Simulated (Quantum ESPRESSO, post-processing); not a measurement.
# 1T-HfSSe, 1 layer against a metal electrode, stepped through the charge of the slab, part 3 of 3

Wanted: a table for 1T-HfSSe, 1 layer against a metal electrode against the charge of the slab, and what can be fitted to it.

Quantum ESPRESSO 7.5; plane-wave DFT, PBE, GBRV ultrasoft pseudopotentials.

So far. Step 3 (Self-consistent run, 0 ×10¹³ e/cm²): Inside the slab this potential holds the local part of the pseudopotentials, which can be repulsive at the nuclei; only its value in the vacuum has a meaning of its own. Step 4 (SCF with pw.x, 1 ×10¹³ e/cm²): Inside the slab this potential holds the local part of the pseudopotentials, which can be repulsive at the nuclei; only its value in the vacuum has a meaning of its own.

## Step 5: SCF with pw.x, -1.5 ×10¹³ e/cm²

Contents of m1.esm.in:

```
&control
  prefix = 'm1.esm'
  outdir = './out'
  pseudo_dir = './pseudo'
  calculation = 'scf'
  tprnfor = .true.
/
&system
  ibrav = 0
  nat = 3
  ntyp = 3
  ecutwfc = 40
  ecutrho = 200
  occupations = 'smearing'
  smearing = 'fd'
  degauss = 0.004
  assume_isolated = 'esm'
  esm_bc = 'bc3'
  tot_charge = -0.01778
/
&electrons
  conv_thr = 1e-08
  mixing_beta = 0.4
  electron_maxstep = 120
  mixing_mode = 'plain'
  startingpot = 'file'
/
ATOMIC_SPECIES
  Se  78.9710  se_pbe_v1.uspp.F.UPF
  Hf  178.4900  hf_pbe_v1.uspp.F.UPF
  S   32.0600  s_pbe_v1.4.uspp.F.UPF
CELL_PARAMETERS angstrom
  3.67804227300000 0.00000000000000 0.00000000000000
  -1.83902113600000 3.18527804400000 0.00000000000000
  0.00000000000000 0.00000000000000 19.36212157500000
ATOMIC_POSITIONS crystal
  Se  0.666666666700 0.333333333300 0.025050629350
  Hf  0.000000000000 0.000000000000 0.109354422950
  S   0.333333333300 0.666666666700 0.181538301750
K_POINTS automatic
  24 24 1 0 0 0
```

Command:

```sh
> cp -r out/m2.esm.save out/m1.esm.save
> OMP_NUM_THREADS=1 mpirun -n 4 pw.x -nk 4 -in m1.esm.in > m1.esm.out
```

The program printed:

```text
[banner, memory and clock lines left out]
Program PWSCF v.7.5 starts
[...]
Message from routine setup:
[...]
number of electrons       =        24.02
     number of Kohn-Sham states=           16
     kinetic-energy cutoff     =      40.0000  Ry
     charge density cutoff     =     200.0000  Ry
[...]
number of k points=    61  Fermi-Dirac smearing, width (Ry)=  0.0040
[...]
Dense  grid:    73173 G-vectors     FFT dimensions: (  32,  32, 180)
[...]
The initial density is read from file :
[...]
negative rho (up, down):  1.134E-01 0.000E+00
     Starting wfcs are   21 randomized atomic wfcs
[...]
negative rho (up, down):  1.134E-01 0.000E+00
[...]
estimated scf accuracy    <       0.00884227 Ry
[...]
negative rho (up, down):  1.134E-01 0.000E+00
[...]
estimated scf accuracy    <       0.03110799 Ry
[...]
negative rho (up, down):  1.133E-01 0.000E+00
[...]
estimated scf accuracy    <       0.00131636 Ry
[...]
negative rho (up, down):  1.133E-01 0.000E+00
[...]
estimated scf accuracy    <       0.00007937 Ry
[...]
negative rho (up, down):  1.133E-01 0.000E+00
[...]
estimated scf accuracy    <       0.00000250 Ry
[...]
negative rho (up, down):  1.133E-01 0.000E+00
[...]
estimated scf accuracy    <       0.00002105 Ry
[...]
negative rho (up, down):  1.133E-01 0.000E+00
[...]
estimated scf accuracy    <       0.00000239 Ry
[...]
negative rho (up, down):  1.133E-01 0.000E+00
[...]
estimated scf accuracy    <       0.00000003 Ry
[...]
negative rho (up, down):  1.133E-01 0.000E+00
[...]
estimated scf accuracy    <       0.00000125 Ry
[...]
negative rho (up, down):  1.133E-01 0.000E+00
[...]
estimated scf accuracy    <       0.00000247 Ry
[...]
negative rho (up, down):  1.133E-01 0.000E+00
[...]
estimated scf accuracy    <       0.00000038 Ry
[...]
negative rho (up, down):  1.133E-01 0.000E+00
[...]
estimated scf accuracy    <       0.00000028 Ry
[...]
negative rho (up, down):  1.133E-01 0.000E+00
[...]
estimated scf accuracy    <       0.00000001 Ry
[...]
negative rho (up, down):  1.133E-01 0.000E+00
[...]
the Fermi energy is    -3.6038 ev
!    total energy              =    -226.99404945 Ry
     estimated scf accuracy    <          1.1E-09 Ry
     smearing contrib. (-TS)   =      -0.00022544 Ry
     internal energy E=F+TS    =    -226.99382401 Ry
[...]
one-electron contribution =   -4560.11805458 Ry
     hartree contribution      =    2277.48695034 Ry
     xc contribution           =    -113.92388623 Ry
     ewald contribution        =    2169.56116647 Ry
     convergence has been achieved in  14 iterations
     negative rho (up, down):  1.133E-01 0.000E+00
[...]
Total force =     0.006285     Total SCF correction =     0.000114
[...]
```

Run time: 71 s. Hardware: 4 MPI ranks of AMD EPYC 7R13 (Zen 3), shared host; peak memory 0.92 GiB; 4.7 min of CPU time.

Read from the output:

- Fermi energy: -3.604 eV
- vacuum line at the lower end of the cell, over the Fermi level: 5.055 eV
- slope of the potential above: -0.2751 eV/Å
- vacuum line at the upper end of the cell, over the Fermi level: 3.604 eV

Inside the slab this potential holds the local part of the pseudopotentials, which can be repulsive at the nuclei; only its value in the vacuum has a meaning of its own.

## Step 6: Self-consistent run, -3 ×10¹³ e/cm²

m0.esm.in, as its differences from the input of step 5:

```diff
@@ -1,3 +1,3 @@
 &control
-  prefix = 'm1.esm'
+  prefix = 'm0.esm'
   outdir = './out'
@@ -18,3 +18,3 @@
   esm_bc = 'bc3'
-  tot_charge = -0.01778
+  tot_charge = -0.03557
 /
```

Command:

```sh
> cp -r out/m1.esm.save out/m0.esm.save
> OMP_NUM_THREADS=1 mpirun -n 4 pw.x -nk 4 -in m0.esm.in > m0.esm.out
```

The program printed:

```text
[banner, memory and clock lines left out]
Program PWSCF v.7.5 starts
[...]
Message from routine setup:
[...]
number of electrons       =        24.04
     number of Kohn-Sham states=           16
     kinetic-energy cutoff     =      40.0000  Ry
     charge density cutoff     =     200.0000  Ry
[...]
number of k points=    61  Fermi-Dirac smearing, width (Ry)=  0.0040
[...]
Dense  grid:    73173 G-vectors     FFT dimensions: (  32,  32, 180)
[...]
The initial density is read from file :
[...]
negative rho (up, down):  1.134E-01 0.000E+00
     Starting wfcs are   21 randomized atomic wfcs
[...]
negative rho (up, down):  1.133E-01 0.000E+00
[...]
estimated scf accuracy    <       0.00880770 Ry
[...]
negative rho (up, down):  1.133E-01 0.000E+00
[...]
estimated scf accuracy    <       0.03066188 Ry
[...]
negative rho (up, down):  1.133E-01 0.000E+00
[...]
estimated scf accuracy    <       0.00139208 Ry
[...]
negative rho (up, down):  1.133E-01 0.000E+00
[...]
estimated scf accuracy    <       0.00007428 Ry
[...]
negative rho (up, down):  1.133E-01 0.000E+00
[...]
estimated scf accuracy    <       0.00000438 Ry
[...]
negative rho (up, down):  1.133E-01 0.000E+00
[...]
estimated scf accuracy    <       0.00001924 Ry
[...]
negative rho (up, down):  1.133E-01 0.000E+00
[...]
estimated scf accuracy    <       0.00000272 Ry
[...]
negative rho (up, down):  1.133E-01 0.000E+00
[...]
estimated scf accuracy    <       0.00000075 Ry
[...]
negative rho (up, down):  1.133E-01 0.000E+00
[...]
estimated scf accuracy    <       0.00000048 Ry
[...]
negative rho (up, down):  1.133E-01 0.000E+00
[...]
estimated scf accuracy    <       0.00000001 Ry
[...]
negative rho (up, down):  1.133E-01 0.000E+00
[...]
estimated scf accuracy    <       0.00000005 Ry
[...]
negative rho (up, down):  1.133E-01 0.000E+00
[...]
the Fermi energy is    -2.1407 ev
!    total energy              =    -226.99780534 Ry
     estimated scf accuracy    <          1.2E-09 Ry
     smearing contrib. (-TS)   =      -0.00035535 Ry
     internal energy E=F+TS    =    -226.99744999 Ry
[...]
one-electron contribution =   -4562.62360610 Ry
     hartree contribution      =    2279.99882060 Ry
     xc contribution           =    -113.93383095 Ry
     ewald contribution        =    2169.56116647 Ry
     convergence has been achieved in  12 iterations
     negative rho (up, down):  1.133E-01 0.000E+00
[...]
Total force =     0.009155     Total SCF correction =     0.000120
[...]
```

The job ended after 65 s (4 MPI ranks; peak memory 0.67 GiB; 4.3 min of CPU time).

Numbers from this step:

```
Fermi energy                                                   : -2.141 eV
vacuum line at the lower end of the cell, over the Fermi level : 5.017 eV
slope of the potential above                                   : -0.5503 eV/Å
vacuum line at the upper end of the cell, over the Fermi level : 2.140 eV
```

Inside the slab this potential holds the local part of the pseudopotentials, which can be repulsive at the nuclei; only its value in the vacuum has a meaning of its own.

## Step 7: The series side by side

The series in one table:

| the charge of the slab (positive: electrons removed) | electrode's level over the Fermi level (eV) | far face's level over the Fermi level (eV) | field in the gap (eV/Å) |
| --- | --- | --- | --- |
| -3 ×10¹³ e/cm² | 2.14 | 5.017 | -0.5503 |
| -1.5 ×10¹³ e/cm² | 3.604 | 5.055 | -0.2751 |
| 0 ×10¹³ e/cm² | 5.396 | 5.414 | 5.332e-05 |
| 1 ×10¹³ e/cm² | 6.729 | 5.771 | 0.1836 |
| 2 ×10¹³ e/cm² | 7.764 | 5.839 | 0.3669 |
| 3 ×10¹³ e/cm² | 8.787 | 5.882 | 0.5504 |
| 4.5 ×10¹³ e/cm² | 10.31 | 5.932 | 0.8255 |
| 6 ×10¹³ e/cm² | 11.84 | 5.988 | 1.101 |
| 7 ×10¹³ e/cm² | 12.87 | 6.026 | 1.284 |
| 8 ×10¹³ e/cm² | 13.89 | 6.062 | 1.468 |

## Step 8: The arithmetic

Last interval: C = Δσ/ΔV = 0.00101 e/Å² / 1.027 V × 1602 = 1.58 µF/cm².

## Step 9: Outcome

```yaml
mean_capacitance_at_positive_charge: 1.53 μF/cm²
effective_gap_eps_0_c: 5.78 Å
top_atoms_to_electrode: 6.17 Å
```

The series holds 10 members; mean capacitance at positive charge: 1.53 μF/cm²; effective gap ε₀/C: 5.78 Å; top atoms to electrode: 6.17 Å (PBE, GBRV ultrasoft). Interval by interval C lies between 1.22 and 1.66 µF/cm², least between 0 and 1×10¹³ e/cm², where the slab has few states at the Fermi level. The far face's level moves by 1.05 eV over the series, so the slab's own states take part of the voltage. The labels count charge on the starting cell; on the relaxed cell the densities are 1.012 times as large. Vacuum fills the gap; ions don't answer the charge; added electrons can spill towards the electrode at the most negative charges.

[Logs are printed without paths, hosts, clocks, repeated set-up lines and the standing remarks that a program may print on its own settings, such as how far it seeks lower states.]

[Hosts, paths, dates, database ids (printed as entryN), source tags and the programs' standing remarks are cut or masked in the printed files.]

[Maps of the electrostatic potential energy from the unnamed code leave out the sawtooth potential of an applied field or a dipole correction, so their vacuum need not be flat; planar profiles and work functions include it.]
